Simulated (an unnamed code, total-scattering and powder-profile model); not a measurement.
# What does this PDF say?

The sample is crystalline SrMnSiH. Simulated PDF in the usual small-box form: Gaussian pair peaks weighted by bi bj/⟨b⟩² (atomic numbers for X-rays), the baseline −4πρ₀r, resolution damping and a Fourier cut at Qmax. Settings: X-ray weights (bi = Z) (H as D), Uiso Sr 0.0045, Mn 0.0049, Si 0.0069, H 0.0093 Å², Qmax 24 Å⁻¹, Qdamp 0.04 Å⁻¹, Qbroad 0 Å⁻¹, δ₂ 1 Å², r up to 12.0 Å.

```text
 0.90  -0.59   1.00  -0.70   1.10  -0.71   1.20  -0.82
 1.30  -0.88   1.40  -0.91   1.50  -1.03   1.60  -1.00
 1.70  -1.07   1.80  -1.18   1.90  -1.23   2.00  -1.38
 2.10  -1.38   2.20  -1.38   2.30  -0.83   2.40   0.50
 2.50   0.54   2.60  -0.84   2.70  -1.64   2.80  -1.87
 2.90  -1.93   3.00  -1.89   3.10  -1.82   3.20   0.15
 3.30   4.41   3.40   7.38   3.50   6.46   3.60   2.64
 3.70  -1.18   3.80  -2.48   3.90  -2.38   4.00  -2.28
 4.10   0.99   4.20   5.51   4.30   3.75   4.40  -1.23
 4.50  -2.69   4.60  -2.68   4.70  -1.88   4.80   0.19
 4.90  -0.05   5.00  -1.82   5.10  -2.32   5.20  -1.71
 5.30   0.61   5.40   3.51   5.50   3.46   5.60   0.27
 5.70  -2.50   5.80  -3.32   5.90  -3.80   6.00  -3.86
 6.10  -3.75   6.20  -3.32   6.30   1.82   6.40   8.02
 6.50   5.67   6.60  -0.75   6.70  -0.89   6.80   4.58
 6.90   7.83   7.00   3.91   7.10  -1.70   7.20  -1.78
 7.30   0.28   7.40   0.02   7.50  -0.97   7.60  -1.42
 7.70  -1.39   7.80  -1.43   7.90  -2.49   8.00  -3.78
 8.10  -4.01   8.20  -3.85   8.30  -3.17   8.40  -1.25
 8.50  -0.41   8.60   0.30   8.70   4.57   8.80   6.33
 8.90   1.69   9.00   0.38   9.10   3.44   9.20   1.50
 9.30  -3.46   9.40  -4.96   9.50  -2.90   9.60   2.97
 9.70   8.79   9.80   6.98   9.90   1.21  10.00  -0.65
10.10  -1.00  10.20  -3.19  10.30  -5.04  10.40  -3.92
10.50  -0.09  10.60   0.74  10.70  -2.07  10.80  -0.93
10.90   1.80  11.00   0.43  11.10  -0.10  11.20   1.46
11.30   1.22  11.40   0.28  11.50  -1.05  11.60  -3.72
11.70  -5.22  11.80  -5.11
```
(pairs of r in Å and G in Å⁻²)

**Question.** Assign the peaks at low r and give the coordination.

| maximum (Å) | G (Å⁻²) | heaviest pairs near it |
| --- | --- | --- |
| 2.45 | 0.8 | Mn–Si 2.453 Å, 3 per Mn on average |
| 3.43 | 7.5 | Sr–Mn 3.355 to 3.515 Å, 6 per Sr on average; Sr–Si 3.345 to 3.526 Å, 6 per Sr on average |
| 4.23 | 5.8 | Sr–Sr 4.227 Å, 6 per Sr on average; Mn–Mn 4.227 Å, 6 per Mn on average |

Weights bi bj/⟨b⟩² an atom pair: Sr–Sr 3.80, Sr–Mn 2.50, Sr–Si 1.40, Sr–H 0.10, Mn–Mn 1.64, Mn–Si 0.92, Mn–H 0.07, Si–Si 0.52, Si–H 0.04, H–H 0.00.

Further pairs under 3.3 Å, not among the heaviest above: Mn–H 1.697 Å, 1 per Mn; Sr–H 2.514 Å, 3 per Sr; Si–H 3.118 Å, 3 per Si; Mn–H 3.135 Å, 1 per Mn.

Below the shortest distance G follows −4πρ₀r with ρ₀ = 0.0535 Å⁻³, a slope of -0.672 Å⁻³. The cut at Qmax adds ripples of period 2π/Qmax = 0.26 Å.

The structure:

Space group P3m1 (no. 156), a = 4.2270 Å, c = 4.8327 Å.

| site | atom | x | y | z |
| --- | --- | --- | --- | --- |
| 1a | Sr | 0 | 0 | 0.9981 |
| 1c | Mn | 2/3 | 1/3 | 0.4745 |
| 1b | Si | 1/3 | 2/3 | 0.5248 |
| 1c | H | 2/3 | 1/3 | 0.1233 |

A made-up structure: cell and coordinates come from a PBE relaxation of a made-up starting structure.

Run time: 24 s on 4 threads of Intel Xeon Platinum 8581C at 2.10GHz (Emerald Rapids), shared host (unnamed code, cell relaxation, PBE, spin-polarised, SrMnSiH, 4 atoms, k-mesh 8×8×6, cutoff 420 eV).

[Logs are printed without paths, hosts, clocks, repeated set-up lines and the standing remarks that a program may print on its own settings, such as how far it seeks lower states.]

[A formula made up here can match a known compound.]
